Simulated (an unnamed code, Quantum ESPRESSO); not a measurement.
# Conductance against width: vacuum gaps between two Ag(100) faces, part 2 of 4

Aim: how the conductance falls as the barrier grows, for vacuum gaps between two Ag(100) faces.

Quantum ESPRESSO 7.5; plane-wave DFT, PBE, PseudoDojo norm-conserving pseudopotentials; cross-check by the unnamed code with PAW datasets.

So far. Step 2 (Self-consistent run, 4.5 Å): The run needed 11 iterations to bring the estimated error under 1e-07 Ry; the largest force on any atom, held or free, is 0.07 eV/Å.

### Step 3. Transmission with pwcond.x, 4.5 Å

Level of this step: transmission by pwcond, lead and junction from one cell; plane-wave DFT, PBE, PseudoDojo norm-conserving pseudopotentials (Quantum ESPRESSO).

prefixt takes both regions from one run: the lead from 0 to bdl, the scattering region from bdl to bds (units of alat). ikind = 1 puts the same lead on both sides. The program's T_tot counts both spins in a run without spin; the tables below give T per spin.

j0.cond.in reads:

```
&inputcond
  outdir = './out'
  prefixt = 'j0.scf'
  tran_file = 'j0.cond.dat'
  bdl = 2.8284271247
  bds = 12.1400863035
  ikind = 1
  ewind = 4.0
  epsproj = 1e-05
  nz1 = 7
  energy0 = 0.4
  denergy = -0.4
/
15
  0.00000000 0.00000000 0.01562500
  0.00000000 0.12500000 0.06250000
  0.00000000 0.25000000 0.06250000
  0.00000000 0.37500000 0.06250000
  0.00000000 0.50000000 0.03125000
  0.12500000 0.12500000 0.06250000
  0.12500000 0.25000000 0.12500000
  0.12500000 0.37500000 0.12500000
  0.12500000 0.50000000 0.06250000
  0.25000000 0.25000000 0.06250000
  0.25000000 0.37500000 0.12500000
  0.25000000 0.50000000 0.06250000
  0.37500000 0.37500000 0.06250000
  0.37500000 0.50000000 0.06250000
  0.50000000 0.50000000 0.01562500
3
```

Started as:

```console
OMP_NUM_THREADS=1 mpirun -n 8 pwcond.x -in j0.cond.in > j0.cond.out
```

Output:

```text
[banner, memory and clock lines left out]
Program PWCOND v.7.5 starts

          URL

     ./out/j0.scf.save/

     IMPORTANT: XC functional enforced from input :
     Exchange-correlation= PBE
                           (   1   4   3   4   0   0   0)
     Any further DFT definition will be discarded
     Please, verify this is what you really want

     Reading collected, re-writing distributed wavefunctions

===== INPUT FILE containing all the regions =====

     GEOMETRY:

     lattice parameter (alat)  =       5.5454  a.u.
     the volume                =    2070.2256 (a.u.)^3
     the cross section         =      30.7513 (a.u.)^2
     l of the unit cell        =      12.1401 (alat)
     number of atoms/cell      =           16
     number of atomic types    =            1

     crystal axes: (cart. coord. in units of alat)
               a(1) = (  1.0000  0.0000  0.0000 )
               a(2) = (  0.0000  1.0000  0.0000 )
               a(3) = (  0.0000  0.0000 12.1401 )

   Cartesian axes

     site n.     atom                  positions (alat units)
          1        Ag     tau(  1)=(  0.0000  0.0000 12.1401  )
          2        Ag     tau(  2)=(  0.5000  0.5000  0.7071  )
          3        Ag     tau(  3)=(  0.0000  0.0000  1.4142  )
          4        Ag     tau(  4)=(  0.5000  0.5000  2.1213  )
          5        Ag     tau(  5)=(  0.0000  0.0000  2.8284  )
          6        Ag     tau(  6)=(  0.5000  0.5000  3.5355  )
          7        Ag     tau(  7)=(  0.0000  0.0000  4.2426  )
          8        Ag     tau(  8)=(  0.5000  0.5000  4.9497  )
          9        Ag     tau(  9)=(  0.0000  0.0000  6.4832  )
         10        Ag     tau( 10)=(  0.5000  0.5000  7.1903  )
         11        Ag     tau( 11)=(  0.0000  0.0000  7.8974  )
         12        Ag     tau( 12)=(  0.5000  0.5000  8.6046  )
         13        Ag     tau( 13)=(  0.0000  0.0000  9.3117  )
         14        Ag     tau( 14)=(  0.5000  0.5000 10.0188  )
         15        Ag     tau( 15)=(  0.0000  0.0000 10.7259  )
         16        Ag     tau( 16)=(  0.5000  0.5000 11.4330  )

     nr1s                      =           32
     nr2s                      =           32
     nr3s                      =          375
     nr1sx                     =           32
     nr2sx                     =           32
     nr3sx                     =          375
     nr1                       =           32
     nr2                       =           32
     nr3                       =          375
     nr1x                      =           32
     nr2x                      =           32
     nr3x                      =          375

 _______________________________
  Radii of nonlocal spheres:

     type       ibeta     ang. mom.          radius (alat units)
       Ag         1         0                    0.2507
       Ag         2         0                    0.2543
       Ag         3         1                    0.2597
       Ag         4         1                    0.2651
       Ag         5         2                    0.2867
       Ag         6         2                    0.2921
----- General information -----

--- T calc. with identical leads (ikind=1) ---

     nrx                       =           32
     nry                       =           32
     nz1                       =            7

     energy0               =         4.0E-01
     denergy               =        -4.0E-01
     nenergy               =          3
     ecut2d                =         7.4E+01
     ewind                 =         4.0E+00
     epsproj               =         1.0E-05

     number of k_|| points=   15
                       cryst. coord.
        k(    1) = (   0.0000000   0.0000000), wk =   0.0156250
        k(    2) = (   0.0000000   0.1250000), wk =   0.0625000
        k(    3) = (   0.0000000   0.2500000), wk =   0.0625000
        k(    4) = (   0.0000000   0.3750000), wk =   0.0625000
        k(    5) = (   0.0000000   0.5000000), wk =   0.0312500
        k(    6) = (   0.1250000   0.1250000), wk =   0.0625000
        k(    7) = (   0.1250000   0.2500000), wk =   0.1250000
        k(    8) = (   0.1250000   0.3750000), wk =   0.1250000
        k(    9) = (   0.1250000   0.5000000), wk =   0.0625000
        k(   10) = (   0.2500000   0.2500000), wk =   0.0625000
        k(   11) = (   0.2500000   0.3750000), wk =   0.1250000
        k(   12) = (   0.2500000   0.5000000), wk =   0.0625000
        k(   13) = (   0.3750000   0.3750000), wk =   0.0625000
        k(   14) = (   0.3750000   0.5000000), wk =   0.0625000
        k(   15) = (   0.5000000   0.5000000), wk =   0.0156250
----- Information about left/right lead -----

     nocros                   =           18
     noins                    =           54
     norb                     =           90
     norbf                    =          234
     nrz                      =           87

      iorb      type   ibeta   ang. mom.   m       position (alat)
        1        1       1        0        1   taunew(   1)=(  0.0000  0.0000  0.0000)
        2        1       2        0        1   taunew(   2)=(  0.0000  0.0000  0.0000)
        3        1       3        1        1   taunew(   3)=(  0.0000  0.0000  0.0000)
        4        1       3        1        2   taunew(   4)=(  0.0000  0.0000  0.0000)
        5        1       3        1        3   taunew(   5)=(  0.0000  0.0000  0.0000)
        6        1       4        1        1   taunew(   6)=(  0.0000  0.0000  0.0000)
        7        1       4        1        2   taunew(   7)=(  0.0000  0.0000  0.0000)
        8        1       4        1        3   taunew(   8)=(  0.0000  0.0000  0.0000)
        9        1       5        2        1   taunew(   9)=(  0.0000  0.0000  0.0000)
       10        1       5        2        2   taunew(  10)=(  0.0000  0.0000  0.0000)
       11        1       5        2        3   taunew(  11)=(  0.0000  0.0000  0.0000)
       12        1       5        2        4   taunew(  12)=(  0.0000  0.0000  0.0000)
       13        1       5        2        5   taunew(  13)=(  0.0000  0.0000  0.0000)
       14        1       6        2        1   taunew(  14)=(  0.0000  0.0000  0.0000)
       15        1       6        2        2   taunew(  15)=(  0.0000  0.0000  0.0000)
       16        1       6        2        3   taunew(  16)=(  0.0000  0.0000  0.0000)
       17        1       6        2        4   taunew(  17)=(  0.0000  0.0000  0.0000)
       18        1       6        2        5   taunew(  18)=(  0.0000  0.0000  0.0000)
       19        1       1        0        1   taunew(  19)=(  0.5000  0.5000  0.7071)
       20        1       2        0        1   taunew(  20)=(  0.5000  0.5000  0.7071)
[...]
182        1       2        0        1   taunew( 182)=(  0.0000  0.0000  7.8974)
      183        1       3        1        1   taunew( 183)=(  0.0000  0.0000  7.8974)
      184        1       3        1        2   taunew( 184)=(  0.0000  0.0000  7.8974)
      185        1       3        1        3   taunew( 185)=(  0.0000  0.0000  7.8974)
      186        1       4        1        1   taunew( 186)=(  0.0000  0.0000  7.8974)
      187        1       4        1        2   taunew( 187)=(  0.0000  0.0000  7.8974)
      188        1       4        1        3   taunew( 188)=(  0.0000  0.0000  7.8974)
      189        1       5        2        1   taunew( 189)=(  0.0000  0.0000  7.8974)
      190        1       5        2        2   taunew( 190)=(  0.0000  0.0000  7.8974)
      191        1       5        2        3   taunew( 191)=(  0.0000  0.0000  7.8974)
      192        1       5        2        4   taunew( 192)=(  0.0000  0.0000  7.8974)
      193        1       5        2        5   taunew( 193)=(  0.0000  0.0000  7.8974)
      194        1       6        2        1   taunew( 194)=(  0.0000  0.0000  7.8974)
      195        1       6        2        2   taunew( 195)=(  0.0000  0.0000  7.8974)
      196        1       6        2        3   taunew( 196)=(  0.0000  0.0000  7.8974)
      197        1       6        2        4   taunew( 197)=(  0.0000  0.0000  7.8974)
      198        1       6        2        5   taunew( 198)=(  0.0000  0.0000  7.8974)
      199        1       1        0        1   taunew( 199)=(  0.5000  0.5000  8.6046)
      200        1       2        0        1   taunew( 200)=(  0.5000  0.5000  8.6046)
      201        1       3        1        1   taunew( 201)=(  0.5000  0.5000  8.6046)
      202        1       3        1        2   taunew( 202)=(  0.5000  0.5000  8.6046)
      203        1       3        1        3   taunew( 203)=(  0.5000  0.5000  8.6046)
      204        1       4        1        1   taunew( 204)=(  0.5000  0.5000  8.6046)
      205        1       4        1        2   taunew( 205)=(  0.5000  0.5000  8.6046)
      206        1       4        1        3   taunew( 206)=(  0.5000  0.5000  8.6046)
      207        1       5        2        1   taunew( 207)=(  0.5000  0.5000  8.6046)
      208        1       5        2        2   taunew( 208)=(  0.5000  0.5000  8.6046)
      209        1       5        2        3   taunew( 209)=(  0.5000  0.5000  8.6046)
      210        1       5        2        4   taunew( 210)=(  0.5000  0.5000  8.6046)
      211        1       5        2        5   taunew( 211)=(  0.5000  0.5000  8.6046)
      212        1       6        2        1   taunew( 212)=(  0.5000  0.5000  8.6046)
      213        1       6        2        2   taunew( 213)=(  0.5000  0.5000  8.6046)
      214        1       6        2        3   taunew( 214)=(  0.5000  0.5000  8.6046)
      215        1       6        2        4   taunew( 215)=(  0.5000  0.5000  8.6046)
      216        1       6        2        5   taunew( 216)=(  0.5000  0.5000  8.6046)
      217        1       1        0        1   taunew( 217)=(  0.0000  0.0000  9.3117)
      218        1       2        0        1   taunew( 218)=(  0.0000  0.0000  9.3117)
      219        1       3        1        1   taunew( 219)=(  0.0000  0.0000  9.3117)
      220        1       3        1        2   taunew( 220)=(  0.0000  0.0000  9.3117)
      221        1       3        1        3   taunew( 221)=(  0.0000  0.0000  9.3117)
      222        1       4        1        1   taunew( 222)=(  0.0000  0.0000  9.3117)
      223        1       4        1        2   taunew( 223)=(  0.0000  0.0000  9.3117)
      224        1       4        1        3   taunew( 224)=(  0.0000  0.0000  9.3117)
      225        1       5        2        1   taunew( 225)=(  0.0000  0.0000  9.3117)
      226        1       5        2        2   taunew( 226)=(  0.0000  0.0000  9.3117)
      227        1       5        2        3   taunew( 227)=(  0.0000  0.0000  9.3117)
      228        1       5        2        4   taunew( 228)=(  0.0000  0.0000  9.3117)
      229        1       5        2        5   taunew( 229)=(  0.0000  0.0000  9.3117)
      230        1       6        2        1   taunew( 230)=(  0.0000  0.0000  9.3117)
      231        1       6        2        2   taunew( 231)=(  0.0000  0.0000  9.3117)
      232        1       6        2        3   taunew( 232)=(  0.0000  0.0000  9.3117)
      233        1       6        2        4   taunew( 233)=(  0.0000  0.0000  9.3117)
      234        1       6        2        5   taunew( 234)=(  0.0000  0.0000  9.3117)
 ngper, shell number =          177          27
 ngper, n2d =          177          79
---  E-Ef =    0.4000000  k =    0.0000000   0.0000000
---  ie =          1  ik =          1
 Nchannels of the left tip =            1
 Right moving states:
   k1(2pi/a)   k2(2pi/a)   E-Ef (eV)
  -0.3030424  -0.0000000   0.4000000
 Left moving states:
   k1(2pi/a)   k2(2pi/a)   E-Ef (eV)
   0.3030424  -0.0000000   0.4000000

 to transmit
 Band j to band i transmissions and reflections:
    j         i     |T_ij|^2    |R_ij|^2

    1 -->     1     0.84661     0.15339
   Total T_j, R_j =    0.84661  0.15339

E-Ef(ev), T(x2 spins) =    0.4000000   1.6932237
---  E-Ef =    0.0000000  k =    0.0000000   0.0000000
---  ie =          2  ik =          1
 Nchannels of the left tip =            1
 Right moving states:
   k1(2pi/a)   k2(2pi/a)   E-Ef (eV)
  -0.3622460  -0.0000000   0.0000000
 Left moving states:
   k1(2pi/a)   k2(2pi/a)   E-Ef (eV)
   0.3622460  -0.0000000   0.0000000

 to transmit
 Band j to band i transmissions and reflections:
    j         i     |T_ij|^2    |R_ij|^2

    1 -->     1     0.69176     0.30824
   Total T_j, R_j =    0.69176  0.30824

E-Ef(ev), T(x2 spins) =    0.0000000   1.3835258
---  E-Ef =   -0.4000000  k =    0.0000000   0.0000000
---  ie =          3  ik =          1
 Nchannels of the left tip =            1
 Right moving states:
   k1(2pi/a)   k2(2pi/a)   E-Ef (eV)
  -0.4204417  -0.0000000  -0.4000000
 Left moving states:
   k1(2pi/a)   k2(2pi/a)   E-Ef (eV)
   0.4204417  -0.0000000  -0.4000000

 to transmit
 Band j to band i transmissions and reflections:
    j         i     |T_ij|^2    |R_ij|^2

    1 -->     1     0.54646     0.45354
   Total T_j, R_j =    0.54646  0.45354

E-Ef(ev), T(x2 spins) =   -0.4000000   1.0929214
 ngper, shell number =          181          89
 ngper, n2d =          181         181
[... further energies and points left out ...]
---  E-Ef =    0.4000000  k =    0.5000000   0.5000000
---  ie =          1  ik =         15
 Nchannels of the left tip =            0
 Right moving states:
   k1(2pi/a)   k2(2pi/a)   E-Ef (eV)
 Left moving states:
   k1(2pi/a)   k2(2pi/a)   E-Ef (eV)

 to transmit
          E-Ef(ev), T =    0.4000000   0.0000000
---  E-Ef =    0.0000000  k =    0.5000000   0.5000000
---  ie =          2  ik =         15
 Nchannels of the left tip =            0
 Right moving states:
   k1(2pi/a)   k2(2pi/a)   E-Ef (eV)
 Left moving states:
   k1(2pi/a)   k2(2pi/a)   E-Ef (eV)

 to transmit
          E-Ef(ev), T =    0.0000000   0.0000000
---  E-Ef =   -0.4000000  k =    0.5000000   0.5000000
---  ie =          3  ik =         15
 Nchannels of the left tip =            0
 Right moving states:
   k1(2pi/a)   k2(2pi/a)   E-Ef (eV)
 Left moving states:
   k1(2pi/a)   k2(2pi/a)   E-Ef (eV)

 to transmit
          E-Ef(ev), T =   -0.4000000   0.0000000
   T_tot     0.40000      0.36171E+00
   T_tot     0.00000      0.29036E+00
   T_tot    -0.40000      0.22904E+00

Note: The following floating-point exceptions are signalling: IEEE_UNDERFLOW_FLAG
Note: The following floating-point exceptions are signalling: IEEE_UNDERFLOW_FLAG
Note: The following floating-point exceptions are signalling: IEEE_UNDERFLOW_FLAG
Note: The following floating-point exceptions are signalling: IEEE_UNDERFLOW_FLAG
Note: The following floating-point exceptions are signalling: IEEE_UNDERFLOW_FLAG
Note: The following floating-point exceptions are signalling: IEEE_UNDERFLOW_FLAG
Note: The following floating-point exceptions are signalling: IEEE_UNDERFLOW_FLAG
Note: The following floating-point exceptions are signalling: IEEE_UNDERFLOW_FLAG
```

Read from the output:

- lead channels at the Fermi level, one spin: 0.8906
- transmission at the Fermi level, one spin: 0.1452
- conductance: 0.1452 G₀

Per spin; mean over the k mesh across the current. Open channels, zone mean against energy, zero at the Fermi level:

```csv
energy (eV),"open channels, zone mean"
-0.400,0.797
0.000,0.891
0.400,1.02
```

Per spin; mean over the k mesh across the current. Transmission, zone mean against energy, zero at the Fermi level:

```csv
energy (eV),"transmission, zone mean"
-0.400,0.115
0.000,0.145
0.400,0.181
```

At 0.000 eV; k in fractions of b1, b2. Transmission by k point:

```csv
k1,k2,weight,t,channels
0,0,0.01562,0.6918,1
0,0.125,0.0625,0.5166,1
0,0.25,0.0625,0.268,1
0,0.375,0.0625,0.1238,1
0,0.5,0.03125,0,0
0.125,0.125,0.0625,0.3919,1
0.125,0.25,0.125,0.2119,1
0.125,0.375,0.125,0.09691,1
0.125,0.5,0.0625,0.007089,2
0.25,0.25,0.0625,0.1212,1
0.25,0.375,0.125,0.04546,1
0.25,0.5,0.0625,0,0
0.375,0.375,0.0625,0.01278,1
0.375,0.5,0.0625,0,0
0.5,0.5,0.01562,0,0
```

[end of part 2 of 4]

[Logs are printed without paths, hosts, clocks, repeated set-up lines and the standing remarks that a program may print on its own settings, such as how far it seeks lower states.]

[Hosts, paths, dates, database ids (printed as entryN), source tags and the programs' standing remarks are cut or masked in the printed files.]

[Maps of the electrostatic potential energy from the unnamed code leave out the sawtooth potential of an applied field or a dipole correction, so their vacuum need not be flat; planar profiles and work functions include it.]
